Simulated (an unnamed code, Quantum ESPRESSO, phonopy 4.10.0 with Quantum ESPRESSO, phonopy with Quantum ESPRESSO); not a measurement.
## H2Pb (P-3m1): converging finite-displacement phonons: force constants by phonopy, shift 0.1 Å

phonopy 4.10.0 with Quantum ESPRESSO 7.5; DFT PBEsol, scalar-relativistic, plane waves, PseudoDojo norm-conserving pseudopotentials.

The structure was built from a prototype and need not be the compound's stable phase.

The structure is trigonal, space group P-3m1 (No. 164). Conventional cell: a = 3.663 Å, b = 3.663 Å, c = 5.860 Å, α = 90.00°, β = 90.00°, γ = 120.00°. Nearest to Pb lie 6 H at 2.29 Å. Nearest to H lie 3 Pb at 2.29 Å. Farther neighbours are not listed.

Numbers from this step:

```yaml
highest_optical_zone_centre_mode_no_lo_to_term: 777.5 cm⁻¹
lowest_optical_zone_centre_mode: -205.5 cm⁻¹
```

No LO-TO term; unit eigenvectors of the mass-weighted matrix. Modes at Γ, with each element's share of the kinetic energy (negative means imaginary):

| mode | frequency (cm⁻¹) | Pb % | H % |
| --- | --- | --- | --- |
| 1 | -205.5 | 1 | 99 |
| 2 | -205.5 | 1 | 99 |
| 3 | 0.0 | 99 | 1 |
| 4 | 0.0 | 99 | 1 |
| 5 | 0.0 | 99 | 1 |
| 6 | 567.8 | 1 | 99 |
| 7 | 760.7 | 0 | 100 |
| 8 | 777.5 | 0 | 100 |
| 9 | 777.5 | 0 | 100 |

Displacements in mode 2 (-205.5 cm⁻¹), the largest set to 1:
```
Pb1  0.00 -0.01  0.00
H2   0.00  1.00  0.00
H3   0.00  1.00  0.00
```

Displacements in mode 9 (777.5 cm⁻¹), the largest set to 1:
```
Pb1  0.00  0.00  0.00
H2   1.00  0.36  0.00
H3  -1.00 -0.36  0.00
```

The lowest optical mode at Γ is imaginary, 205i cm⁻¹.

**Question.** Which input gives these results?

The system, level and task follow from the heading and the kind of results. Meshes, cutoffs and thresholds can't be read from the results; these are the ones that the run used.

The input, phonons.py:

```python
import numpy as np
import phonopy

ph = phonopy.load('phonopy_disp.yaml', produce_fc=False, is_nac=False)
f = np.load('forces.npy')
ph.forces = f - f.mean(axis=1, keepdims=True)
ph.produce_force_constants()
ph.symmetrize_force_constants()
ph.run_qpoints([[0, 0, 0]])
print('THz', np.round(ph.qpoints.frequencies[0], 3))
ph.set_irreps([0, 0, 0], degeneracy_tolerance=0.05)
ph.show_irreps()
```

Run with:

```sh
python phonons.py
```

Measured cost: 15 min on 2 threads of Arm Neoverse V1, shared host (Quantum ESPRESSO, forces on displaced supercells (altered settings), PBEsol, H2Pb, 3 atoms, k-mesh 15×15×8, supercell 1×1×1).

[Host names and launcher messages were left out of these logs when they were recorded.]

[Logs are printed without paths, hosts, clocks, repeated set-up lines and the standing remarks that a program may print on its own settings, such as how far it seeks lower states.]

[Hosts, paths, dates, database ids (printed as entryN), source tags and the programs' standing remarks are cut or masked in the printed files.]
